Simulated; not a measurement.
# AgBr/CaSe: band offsets and transmission through a thin layer, part 3 of 5

Aim: the band alignment of AgBr/CaSe and what a thin layer of the second crystal passes. The lead is AgBr rock salt(001) and the layer set into it CaSe rock salt(001), on a common net of side 4.214 Å (+2.1 % and +0.0 % against typed lattice constants near PBE's). Layer spacings come from each crystal relaxed along the normal on that net, and the joins take the mean spacing. The first steps treat the bulk crystals alone. PBEsol has lattice constants of its own, so the true strain differs.

PBEsol DFT, plane waves, PAW files (the session's first sound run).

So far. Step 5 (The bulk crystal and its band edges, strain 0.0205 …): The searched edges give 0.323 eV, as on the mesh. Step 6 (T(E) of the stack, stack AgBr 6 / CaSe 1, barrier …): At the listed wavevectors the lead's channels close after -0.41 eV and open again at -0.01 eV (grid energies). At +0.19 eV, 0.2 eV over the upper of these grid energies, the mean transmission is 0.29, and at -0.61 eV it is 0.27. In the worse lead the potential repeats within 3.6 meV, which the program lets pass.

**7. T(E) of the stack, stack AgBr 6 / CaSe 3, barrier thickness 8.66 Å**

Level of this step: PBEsol DFT, plane waves, PAW files; ballistic transmission by layer matching, the first crystal as both leads.

System of this step: AgBr (6) / CaSe (3). The cell holds 18 atoms: 6 Br, 6 Ag, 3 Se and 3 Ca. Its edges and angles: a = 4.214 Å, b = 4.214 Å, c = 25.232 Å, α = 85.2°, β = 85.2°, γ = 90.0°. Regions: 0: AgBr, 12 atoms (6 Br and 6 Ag); 1: CaSe, 6 atoms (3 Se and 3 Ca). The structure's axis is c.

A thicker layer on the same net, with the same lead.

The input, input.yaml:

```yaml
crystal:
  lattice:
    - [4.214, 0.0, 0.0]
    - [0.0, 4.214, 0.0]
    - [2.107, 2.107, 25.0550192794]
  atoms:
    - { symbol: Br, position: [0.0, 0.0, 0.0] }
    - { symbol: Ag, position: [0.5, 0.5, 0.0] }
    - { symbol: Br, position: [0.4458081156, 0.4458081156, 0.1083837688] }
    - { symbol: Ag, position: [-0.0541918844, -0.0541918844, 0.1083837688] }
    - { symbol: Br, position: [-0.1083837688, -0.1083837688, 0.2167675376] }
    - { symbol: Ag, position: [0.3916162312, 0.3916162312, 0.2167675376] }
    - { symbol: Br, position: [0.3374243468, 0.3374243468, 0.3251513065] }
    - { symbol: Ag, position: [-0.1625756532, -0.1625756532, 0.3251513065] }
    - { symbol: Br, position: [-0.2167675376, -0.2167675376, 0.4335350753] }
    - { symbol: Ag, position: [0.2832324624, 0.2832324624, 0.4335350753] }
    - { symbol: Br, position: [0.2290405779, 0.2290405779, 0.5419188441] }
    - { symbol: Ag, position: [-0.2709594221, -0.2709594221, 0.5419188441] }
    - { symbol: Se, position: [-0.3271968132, -0.3271968132, 0.6543936264] }
    - { symbol: Ca, position: [0.1728031868, 0.1728031868, 0.6543936264] }
    - { symbol: Se, position: [0.114520289, 0.114520289, 0.7709594221] }
    - { symbol: Ca, position: [-0.385479711, -0.385479711, 0.7709594221] }
    - { symbol: Se, position: [-0.4437626089, -0.4437626089, 0.8875252177] }
    - { symbol: Ca, position: [0.0562373911, 0.0562373911, 0.8875252177] }
kpoints:
  mp_grid: { grid: [6, 6, 1] }
scf:
  occupations: { method: fermi_dirac, width: 0.02585 }
  max_iter: 120
hamiltonian:
  xc: pbesol
output:
  eigenvalues: true
  transmission:
    leads: [[4, 6]]
    kpoints: [[0.0, 0.0], [0.0, 0.5]]
    e_range: [-1.66, 2.14]
    de: 0.05
  write_potential: true
  write_density: true
  volumetric_format: npy
  elf: true
```

On the command line:

```sh
dft run input.yaml --threads 8 --pin off --max-ram 20480MiB --backend cpu --events-out ev --progress --plain --runs-dir out
```

Numbers of over 12 decimals in the logs are rounded to 6 here.

Log:

```text
[...]
Crystal: 18 atoms, lattice volume = 444.922 Å³
Basis set: ecut = 420 eV, 8583 PW (Γ)
Bands: 141, of which v1, the nominal top of the filled ones, is band 117 counted from 1 (116 counted from 0)
Symmetry: 4 space group operations
k-points: 13 of 36
[...]
SCF iter   1: F=—  HF=-83221.431154 eV  |F-HF|=—  |Δ(HF+E_count)|=         —  Δρ=5.07e-3  dr2=1.36e-1  ethr=1.77e-3  ⟨swp⟩=8.5  Hψ=8119  notcnv=0  defer=25
[...]
SCF iter   8: F=-83221.393754 eV  HF=-83221.393754 eV  |F-HF|=6.18e-9  |Δ(HF+E_count)|=   1.90e-8  Δρ=1.60e-6  dr2=1.11e-8  ethr=4.27e-11  ⟨swp⟩=9.8  Hψ=7626  notcnv=0
SCF 1 converged in 8 iterations: F = -83221.393754 eV  dr2 = 1.11e-8
[...]
transmission: 17 of 82 steps passed
transmission: 30 of 82 steps passed
[...]
transmission: 82 of 82 steps passed
SCF converged after 8 iterations
Free energy (F): -83221.393754 eV
[...]
Internal energy: -83221.393754 eV  (E = F + TS)
E sigma→0 (E₀):  -83221.393754 eV
Fermi energy:    8.014701 eV
[...]
--- Band table (eV; the first three rows and the last of 13) ---
  k-point 0: bands = [... 113 lower, 7.0999, 7.0999, 7.4535, 7.4535, 8.4287, 9.1675, 9.6901, 9.7047, ... 20 higher]
  k-point 1: bands = [... 113 lower, 6.7677, 6.9417, 7.1696, 7.2035, 9.1403, 9.6845, 9.9311, 10.1853, ... 20 higher]
  k-point 2: bands = [... 113 lower, 6.8747, 7.1214, 7.3059, 7.4305, 10.5014, 10.5978, 10.8600, 10.9222, ... 20 higher]
  k-point 12: bands = [... 113 lower, 6.2274, 6.4736, 6.5012, 6.5012, 9.3259, 9.3677, 10.1226, 10.1940, ... 20 higher]
--- Transmission ---
  basis      : 149 plane waves across, 41 finite elements along
  points     : 2, as listed
[...]
channels       : 5.000000e-1 a spin
[...]
slowest decay  : 0.1556 /Å at (0.0000, 0.5000)
  junction   : crystal 0 to crystal 0, 7.49 to 29.83 Å
    transmission   : 6.263954e-4 a spin
[...]
```

It took 17 s on 8 threads of Arm Neoverse V2, shared host; peak memory 2.6 GiB; 2 min of CPU time.

Numbers from this step:

```
free energy                      : -83221.3938 eV
Fermi energy                     : 8.015 eV
potential step in the lower lead : 2.6 meV
```

One spin. Transmission, mean over the listed wavevectors against energy, zero at the Fermi level:

energy (eV), transmission, mean over the listed wavevectors and a bar:
```
    -1.66      0.005 #
    -1.56      0.004 #
    -1.46      0.003 
    -1.36      0.002 
    -1.26      0.001 
    -1.16      0.001 
    -1.06      0.000 
    -0.96      0.000 
    -0.86      0.000 
    -0.76      0.000 
    -0.61      0.002 
    -0.51      0.005 #
    -0.41      0.014 ##
    -0.36      0.025 ###
    -0.31      0.000 
    -0.21      0.000 
    -0.11      0.000 
    -0.01      0.001 
     0.09      0.009 #
     0.19      0.017 ##
     0.29      0.025 ###
     0.39      0.032 ####
     0.49      0.040 ######
     0.59      0.049 #######
     0.69      0.058 ########
     0.79      0.068 #########
     0.89      0.082 ###########
     0.99      0.107 ###############
     1.09      0.124 #################
     1.24      0.146 ####################
     1.34      0.159 ######################
     1.44      0.172 ########################
     1.54      0.183 #########################
     1.64      0.192 ##########################
     1.74      0.201 ############################
     1.84      0.208 ############################
     1.94      0.213 #############################
     2.04      0.217 ##############################
     2.14      0.219 ##############################
```

ELF in the ca plane at fractional y = 0.000, with atoms of Br within 0.2 Å of it. It is the smooth field of the valence electrons, not physical close to the nuclei.

Ten even steps from '0' (0.01) to '9' (0.87), each cell a mean:
```
05961368852279648961234421137887520011111000
89951256652279758961245531158999731011110013
99731134431169999951134431148999841112211125
54310011110036898631112211137898731011111125
00000000000002343210011110013555310011110014
00000000000000000000012211001111100122221001
21000000000000000000134542000111101367764200
76310000000000110000134542001111101589997400
99731122210024543100012221000111101589998500
48951245431158998620011110001111001368987400
03961367752279999841122210013443100124554200
```
Columns run along c (16.0 Å, from fractional 0.00 to 0.63 of the cell), rows up along a (4.2 Å). Atoms in or near the plane, at fractional coordinates: Br at (0.00, 0.00).

Valence density in the ca plane at fractional y = 0.000, with atoms of Br within 0.2 Å of it. It is the smooth field of the valence electrons, not physical close to the nuclei.

Values in units of 1e0 e/Å³, 6 rows by 16 columns, each cell a mean:
```
0.9 0.4 8.2 4.3 0.5 1.1 0.6 0.7 2.0 0.2 0.4 0.4 0.1 0.2 0.1 0.1
0.4 0.1 0.9 0.6 0.2 0.8 0.4 0.4 1.4 0.2 0.4 0.5 0.1 0.2 0.1 0.1
0.1 0.0 0.1 0.1 0.1 0.2 0.1 0.1 0.2 0.1 0.2 0.2 0.1 0.2 0.1 0.1
0.1 0.0 0.0 0.0 0.0 0.1 0.0 0.1 0.1 0.1 0.1 0.2 0.1 0.3 0.2 0.1
0.5 0.1 0.3 0.2 0.1 0.2 0.1 0.1 0.1 0.1 0.1 0.2 0.1 0.4 0.4 0.1
0.8 0.4 5.2 2.3 0.3 0.8 0.3 0.2 0.3 0.1 0.1 0.2 0.1 0.3 0.2 0.1
```
Columns run along c (16.0 Å, from fractional 0.00 to 0.63 of the cell), rows up along a (4.2 Å). Atoms in or near the plane, at fractional coordinates: Br at (0.00, 0.00).

Electrostatic potential energy in the ca plane at fractional y = 0.000, with atoms of Br within 0.2 Å of it. With pseudopotentials it is smooth inside the atoms' cores, unlike the true potential.

Values in eV, 6 rows by 16 columns, each cell a mean:
```
  1 -11   9   6   7  11   9  11  11   8   9  10   2   9   4 -11
  4  -6   9   5   5  11   7  10  12  10  11  11  10  11  10   8
 11   9  11  10  10  12   9  11  11  10  11  11  10  11  12  11
 12  11  12  10   9  11   8  10   9   4   8  11   8  11  10   8
 12  11  12  10   9  11   5   7   6 -10   2   6  -9   4   3 -10
  9   6  11  10  10  12   9   9   8  -5   3   4  -9   1  -3 -16
```
Columns run along c (16.0 Å, from fractional 0.28 to 0.92 of the cell; values clipped at the 3rd and 97th percentile), rows up along a (4.2 Å).

At the listed wavevectors the lead's channels close after -0.36 eV and open again at -0.01 eV (grid energies). At +0.19 eV, 0.2 eV over the upper of these grid energies, the mean transmission is 0.017, and at -0.56 eV it is 0.0031. In the worse lead the potential repeats within 2.6 meV, which the program lets pass.

**8. T(E) of the stack, stack AgBr 6 / CaSe 4, barrier thickness 11.58 Å**

System of this step: AgBr (6) / CaSe (4). The cell holds 20 atoms: 6 Br, 6 Ag, 4 Se and 4 Ca. Its edges and angles: a = 4.214 Å, b = 4.214 Å, c = 27.976 Å, α = 90.0°, β = 90.0°, γ = 90.0°. Regions: 0: AgBr, 12 atoms (6 Br and 6 Ag); 1: CaSe, 8 atoms (4 Se and 4 Ca). The structure's axis is c.

A thicker layer on the same net, with the same lead.

The input, input.yaml:

```yaml
crystal:
  lattice:
    - [4.214, 0.0, 0.0]
    - [0.0, 4.214, 0.0]
    - [0.0, 0.0, 27.9755775377]
  atoms:
    - { symbol: Br, position: [0.0, 0.0, 0.0] }
    - { symbol: Ag, position: [0.5, 0.5, 0.0] }
    - { symbol: Br, position: [0.5, 0.5, 0.0970688599] }
    - { symbol: Ag, position: [0.0, 0.0, 0.0970688599] }
    - { symbol: Br, position: [0.0, 0.0, 0.1941377199] }
    - { symbol: Ag, position: [0.5, 0.5, 0.1941377199] }
    - { symbol: Br, position: [0.5, 0.5, 0.2912065798] }
    - { symbol: Ag, position: [0.0, 0.0, 0.2912065798] }
    - { symbol: Br, position: [0.0, 0.0, 0.3882754397] }
    - { symbol: Ag, position: [0.5, 0.5, 0.3882754397] }
    - { symbol: Br, position: [0.5, 0.5, 0.4853442996] }
    - { symbol: Ag, position: [0.0, 0.0, 0.4853442996] }
    - { symbol: Se, position: [0.0, 0.0, 0.5860770847] }
    - { symbol: Ca, position: [0.5, 0.5, 0.5860770847] }
    - { symbol: Se, position: [0.5, 0.5, 0.6904737948] }
    - { symbol: Ca, position: [0.0, 0.0, 0.6904737948] }
    - { symbol: Se, position: [0.0, 0.0, 0.7948705049] }
    - { symbol: Ca, position: [0.5, 0.5, 0.7948705049] }
    - { symbol: Se, position: [0.5, 0.5, 0.899267215] }
    - { symbol: Ca, position: [0.0, 0.0, 0.899267215] }
kpoints:
  mp_grid: { grid: [6, 6, 1] }
scf:
  occupations: { method: fermi_dirac, width: 0.02585 }
  max_iter: 120
hamiltonian:
  xc: pbesol
output:
  eigenvalues: true
  transmission:
    leads: [[4, 6]]
    kpoints: [[0.0, 0.0], [0.0, 0.5]]
    e_range: [-1.66, 2.14]
    de: 0.05
  write_potential: true
  write_density: true
  volumetric_format: npy
```

Log:

```text
[...]
Crystal: 20 atoms, lattice volume = 496.785 Å³
Basis set: ecut = 420 eV, 9601 PW (Γ)
Bands: 156, of which v1, the nominal top of the filled ones, is band 130 counted from 1 (129 counted from 0)
Symmetry: 16 space group operations
[...]
k-points: 10 of 36
[...]
k-point 9: bands = [... 126 lower, 6.3850, 6.3850, 6.4729, 6.4729, 9.2804, 9.2804, 9.9194, 9.9194, ... 22 higher]
--- Transmission ---
  basis      : 149 plane waves across, 45 finite elements along
  points     : 2, as listed
[...]
channels       : 5.000000e-1 a spin
[...]
slowest decay  : 0.1595 /Å at (0.0000, 0.5000)
  junction   : crystal 0 to crystal 0, 7.49 to 32.75 Å
    transmission   : 8.738677e-4 a spin
[...]
[key lines of the parts left out:]
SCF converged after 8 iterations
Free energy (F): -90443.424671 eV
Fermi energy:    7.971480 eV
```

Run time: 17 s. Hardware: 8 threads; peak memory 2.9 GiB.

At the listed wavevectors the lead's channels close after -0.36 eV and open again at -0.01 eV (grid energies). At +0.19 eV, 0.2 eV over the upper of these grid energies, the mean transmission is 0.0068, and at -0.56 eV it is 2.6e-6. In the worse lead the potential repeats within 2.8 meV, which the program lets pass.

**9. T(E) of the stack, stack AgBr 6 / CaSe 5, barrier thickness 14.5 Å**

System of this step: AgBr (6) / CaSe (5). The cell holds 22 atoms: 6 Br, 6 Ag, 5 Se and 5 Ca. Cell: a = 4.214 Å, b = 4.214 Å, c = 31.039 Å, α = 86.1°, β = 86.1°, γ = 90.0°. Regions: 0: AgBr, 12 atoms (6 Br and 6 Ag); 1: CaSe, 10 atoms (5 Se and 5 Ca). The structure's axis is c.

A thicker layer on the same net, with the same lead.

The input, input.yaml:

```yaml
crystal:
  lattice:
    - [4.214, 0.0, 0.0]
    - [0.0, 4.214, 0.0]
    - [2.107, 2.107, 30.896135796]
  atoms:
    - { symbol: Br, position: [0.0, 0.0, 0.0] }
    - { symbol: Ag, position: [0.5, 0.5, 0.0] }
    - { symbol: Br, position: [0.4560534457, 0.4560534457, 0.0878931086] }
    - { symbol: Ag, position: [-0.0439465543, -0.0439465543, 0.0878931086] }
    - { symbol: Br, position: [-0.0878931086, -0.0878931086, 0.1757862171] }
    - { symbol: Ag, position: [0.4121068914, 0.4121068914, 0.1757862171] }
    - { symbol: Br, position: [0.3681603372, 0.3681603372, 0.2636793257] }
    - { symbol: Ag, position: [-0.1318396628, -0.1318396628, 0.2636793257] }
    - { symbol: Br, position: [-0.1757862171, -0.1757862171, 0.3515724342] }
    - { symbol: Ag, position: [0.3242137829, 0.3242137829, 0.3515724342] }
    - { symbol: Br, position: [0.2802672286, 0.2802672286, 0.4394655428] }
    - { symbol: Ag, position: [-0.2197327714, -0.2197327714, 0.4394655428] }
    - { symbol: Se, position: [-0.265338116, -0.265338116, 0.5306762319] }
    - { symbol: Ca, position: [0.234661884, 0.234661884, 0.5306762319] }
    - { symbol: Se, position: [0.1873977492, 0.1873977492, 0.6252045017] }
    - { symbol: Ca, position: [-0.3126022508, -0.3126022508, 0.6252045017] }
    - { symbol: Se, position: [-0.3598663857, -0.3598663857, 0.7197327714] }
    - { symbol: Ca, position: [0.1401336143, 0.1401336143, 0.7197327714] }
    - { symbol: Se, position: [0.0928694794, 0.0928694794, 0.8142610411] }
    - { symbol: Ca, position: [-0.4071305206, -0.4071305206, 0.8142610411] }
    - { symbol: Se, position: [-0.4543946554, -0.4543946554, 0.9087893109] }
    - { symbol: Ca, position: [0.0456053446, 0.0456053446, 0.9087893109] }
kpoints:
  mp_grid: { grid: [6, 6, 1] }
scf:
  occupations: { method: fermi_dirac, width: 0.02585 }
  max_iter: 120
hamiltonian:
  xc: pbesol
output:
  eigenvalues: true
  dos: { projected: true, e_range: [-5, 7], de: 0.05 }
  transmission:
    leads: [[4, 6]]
    kpoints: [[0.0, 0.0], [0.0, 0.5]]
    e_range: [-1.66, 2.14]
    de: 0.05
  write_potential: true
  write_density: true
  volumetric_format: npy
checkpoint:
  write: b5.run
  compress: false
  write_wavefunctions: false
```

Log:

```text
[...]
Crystal: 22 atoms, lattice volume = 548.647 Å³
Basis set: ecut = 420 eV, 10571 PW (Γ)
Bands: 172, of which v1, the nominal top of the filled ones, is band 143 counted from 1 (142 counted from 0)
Symmetry: 4 space group operations
k-points: 13 of 36
[...]
k-point 12: bands = [... 139 lower, 6.2860, 6.3950, 6.4444, 6.4444, 9.2332, 9.2397, 9.7382, 9.7382, ... 25 higher]
--- Transmission ---
  basis      : 149 plane waves across, 50 finite elements along
  points     : 2, as listed
[...]
channels       : 5.000000e-1 a spin
[...]
slowest decay  : 0.1617 /Å at (0.0000, 0.5000)
  junction   : crystal 0 to crystal 0, 7.49 to 35.67 Å
    transmission   : 5.274805e-4 a spin
[...]
[key lines of the parts left out:]
SCF converged after 8 iterations
Free energy (F): -97665.455342 eV
Fermi energy:    7.932279 eV
```

Run time: 24 s. Hardware: 8 threads; peak memory 3.6 GiB; 2.9 min of CPU time.

One spin. Transmission, mean over the listed wavevectors against energy, zero at the Fermi level:

| energy (eV) | transmission, mean over the listed wavevectors |
| --- | --- |
| -1.66 | 4.3e-4 |
| -1.56 | 5.4e-5 |
| -1.46 | 4.8e-6 |
| -1.36 | 5.0e-7 |
| -1.26 | 3.7e-6 |
| -1.16 | 7.5e-6 |
| -1.06 | 1.2e-5 |
| -0.96 | 1.4e-5 |
| -0.86 | 1.6e-5 |
| -0.76 | 1.8e-5 |
| -0.61 | 2.4e-5 |
| -0.51 | 3.2e-5 |
| -0.41 | 5.4e-5 |
| -0.31 | 0 |
| -0.21 | 0 |
| -0.11 | 0 |
| -0.01 | 5.3e-4 |
| 0.09 | 0.00179 |
| 0.19 | 0.00283 |
| 0.29 | 0.00374 |
| 0.39 | 0.00458 |
| 0.49 | 0.00542 |
| 0.59 | 0.00629 |
| 0.69 | 0.00726 |
| 0.79 | 0.00843 |
| 0.89 | 0.0108 |
| 0.99 | 0.0131 |
| 1.09 | 0.0151 |
| 1.24 | 0.0183 |
| 1.34 | 0.0204 |
| 1.44 | 0.0227 |
| 1.54 | 0.0250 |
| 1.64 | 0.0274 |
| 1.74 | 0.0298 |
| 1.84 | 0.0323 |
| 1.94 | 0.0349 |
| 2.04 | 0.0374 |
| 2.14 | 0.0401 |

At the listed wavevectors the lead's channels close after -0.41 eV and open again at -0.01 eV (grid energies). At +0.19 eV, 0.2 eV over the upper of these grid energies, the mean transmission is 0.0028, and at -0.61 eV it is 2.4e-5. In the worse lead the potential repeats within 3 meV, which the program lets pass.

**10. The series together**

Times are for 8 threads of Arm Neoverse V2, shared host. Results by setting:

| no. | barrier thickness (Å) | potential step in the lower lead (meV) | time | memory (GiB) |
| --- | --- | --- | --- | --- |
| 1 | 2.82 | 3.6 | 12 s | 1.7 |
| 2 | 8.66 | 2.6 | 17 s | 2.6 |
| 3 | 11.58 | 2.8 | 17 s | 2.9 |
| 4 | 14.5 | 3 | 24 s | 3.6 |

The runs together. Transmission, mean over the listed wavevectors against energy, zero at the Fermi level:

| energy (eV) | 2.82 | 8.66 | 11.58 | 14.5 |
| --- | --- | --- | --- | --- |
| -1.610 | 0.464 | 0.00428 | 3.1e-4 | 1.5e-4 |
| -1.410 | 0.449 | 0.00220 | 6.5e-5 | 7.4e-7 |
| -1.210 | 0.429 | 8.6e-4 | 2.5e-5 | 5.7e-6 |
| -1.060 | 0.707 | 2.4e-4 | 1.7e-5 | 1.2e-5 |
| -1.010 | 0.602 | 5.7e-4 | 2.1e-5 | 1.2e-5 |
| -0.810 | 0.356 | 1.4e-4 | 5.9e-6 | 1.7e-5 |
| -0.610 | 0.275 | 0.00196 | 3.1e-6 | 2.4e-5 |
| -0.410 | 0.0721 | 0.0142 | 1.5e-6 | 5.4e-5 |
| -0.210 | 0 | 0 | 0 | 0 |
| -0.010 | 0.0781 | 6.3e-4 | 8.7e-4 | 5.3e-4 |
| 0.190 | 0.293 | 0.0170 | 0.00684 | 0.00283 |
| 0.390 | 0.396 | 0.0325 | 0.0120 | 0.00458 |
| 0.590 | 0.457 | 0.0487 | 0.0171 | 0.00629 |
| 0.790 | 0.495 | 0.0681 | 0.0234 | 0.00843 |
| 0.990 | 0.505 | 0.107 | 0.0353 | 0.0131 |
| 1.190 | 0.515 | 0.139 | 0.0453 | 0.0172 |
| 1.390 | 0.519 | 0.166 | 0.0549 | 0.0216 |
| 1.590 | 0.520 | 0.188 | 0.0640 | 0.0262 |
| 1.790 | 0.518 | 0.205 | 0.0721 | 0.0311 |
| 1.990 | 0.514 | 0.215 | 0.0788 | 0.0361 |

**11. Aligning the bands**

This step: Band offsets by the line-up of averaged potentials, PBEsol DFT, plane waves, PAW files.

The middles of both crystals in the thickest stack are taken as bulk-like. The averaged potential there ties each bulk run's band edges to one scale.

The input, align.yaml:

```yaml
offset:
  left: { bulk: { run: AgBr.run }, window: [4.803, 10.235], period: 2.7156 }
  right: { bulk: { run: CaSe.run }, window: [20.499, 25.333], period: 2.9206 }
  interface: { run: b5.run, axis: 3 }
```

On the command line:

```sh
dft align-bands align.yaml -- --threads 8 --pin off
```

Log:

```text
valence offset -0.129 eV, conduction offset +1.479 eV (right less left)
  left: levels by pbesol on the potential of pbesol; from 4.80 to 10.23 Å its average varies by 0.0029 eV and climbs by -0.0027; the bulk's density to 0.00 %
  right: levels by pbesol on the potential of pbesol; from 20.50 to 25.33 Å its average varies by 0.0032 eV and climbs by +0.0020; the bulk's density to 0.00 %
  line-up +0.7414 eV
```

It took 5.9 s on 8 threads.

Numbers from this step:

```yaml
valence_band_offset: -0.1294 eV
conduction_band_offset: 1.479 eV
line_up_of_the_mean_potentials: 0.7414 eV
climb_of_the_potential_across_the_left_window: -0.002702 eV
climb_of_the_potential_across_the_right_window: 0.001968 eV
```

The valence offset is -0.13 eV. Inside the windows the averaged potential varies by 0.0032 eV at most, within the program's limit of 0.03 eV. By hand: the valence edge lies +3.040 eV from the mean potential in the first crystal and +2.169 eV in the second, and the means differ by +0.741 eV across the join, so the offset is (+2.169) − (+3.040) + (+0.741) = -0.129 eV.

**12. The alignment as a diagram**

This step: Band alignment, PBEsol DFT, plane waves, PAW files.

No new run: the edges on one scale.

Band alignment, in eV, zero at the valence edge of the left side:

|  | conduction bottom | valence top |
| --- | --- | --- |
| AgBr (PBEsol) | 0.32 | 0.00 |
| CaSe (PBEsol) | 1.80 | -0.13 |

[end of part 3 of 5]

[Logs are printed without paths, hosts, clocks, repeated set-up lines and the standing remarks that a program may print on its own settings, such as how far it seeks lower states.]

[Hosts, paths, dates, database ids (printed as entryN), source tags and the programs' standing remarks are cut or masked in the printed files.]
